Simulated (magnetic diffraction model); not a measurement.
**CeCuSnH: what an assumed order does to the neutron pattern**

Space group Pna2_1 (no. 33), a = 7.3660 Å, b = 8.6350 Å, c = 4.4580 Å.

```csv
site,atom,x,y,z
4a,Ce,0.5037,0.1934,0.2216
4a,Sn,0.1742,0.9274,0.2558
4a,Cu,0.2940,0.6047,0.2568
4a,H,0.9331,0.4221,0.7772
```

The compound is invented for this exercise: a known structure type with other elements, its cell scaled to their sizes and not relaxed.

Only Ce is taken to order (form factors of Ce3+); orders and moment sizes are assumed, and not adapted to the symmetry. Radiation: neutrons of λ = 1.8 Å, 3° to 35°; isotropic B of 0.26 Å² (Ce), 0.3 Å² (Sn), 0.46 Å² (Cu) and 0.81 Å² (H). Simulated constant-wavelength pattern: nuclear and magnetic terms add, the magnetic one as |2.695 fm × Σ f S⊥ exp(2πi Q·r) exp(−B s²)|², summed over all Q at one angle with the factor 1/(sin²θ cos θ). For collinear order S is the moment m, which repeats by lattice and centring translations R with the sign exp(−2πi k·R). Free-ion form factors, Sears's scattering lengths of 1992, no absorption; a label names one of the reflections at its angle. The strongest nuclear line in the range is 100, and lines under 0.2 are left out.

Assume the order k = (0 1/2 0), collinear moments along [010], 1.3 μB on Ce; signs + at (0.5037, 0.1934, 0.2216), − at (0.4963, 0.8066, 0.7216), + at (0.9963, 0.6934, 0.7216), − at (0.0037, 0.3066, 0.2216).

Predict the pattern, nuclear and magnetic parts apart.

```tsv
2θ (°)	index	nuclear	magnetic
15.27	(1 1/2 0)	0.0	22.8
18.48	(1 1 0)	100.0	0.0
22.89	(1 3/2 0)	0.0	3.4
24.07	(0 1/2 1)	0.0	0.3
26.27	(0 1 1)	3.7	0.0
27.96	(1 2 0)	3.1	0.0
27.97	(1 1/2 1)	0.0	14.3
28.29	(2 0 0)	43.1	0.0
28.94	(2 1/2 0)	0.0	0.2
29.59	(0 3/2 1)	0.0	1.1
29.90	(1 1 1)	0.5	0.0
30.81	(2 1 0)	3.7	0.0
32.89	(1 3/2 1)	0.0	5.6
33.45	(1 5/2 0)	0.0	0.4
33.73	(2 3/2 0)	0.0	0.9
```

The strongest magnetic line in the range is (1 1/2 0) at 15.27° (22.8). On top of the Lorentz factor, which all lines share, magnetic lines fade with angle because f falls: for Ce3+ it is 0.96, 0.86, 0.71 and 0.43 at sin θ/λ = 0.1, 0.2, 0.3 and 0.5 Å⁻¹, while nuclear lengths stay constant. The order has no net moment.

[Logs are printed without paths, hosts, clocks, repeated set-up lines and the standing remarks that a program may print on its own settings, such as how far it seeks lower states.]
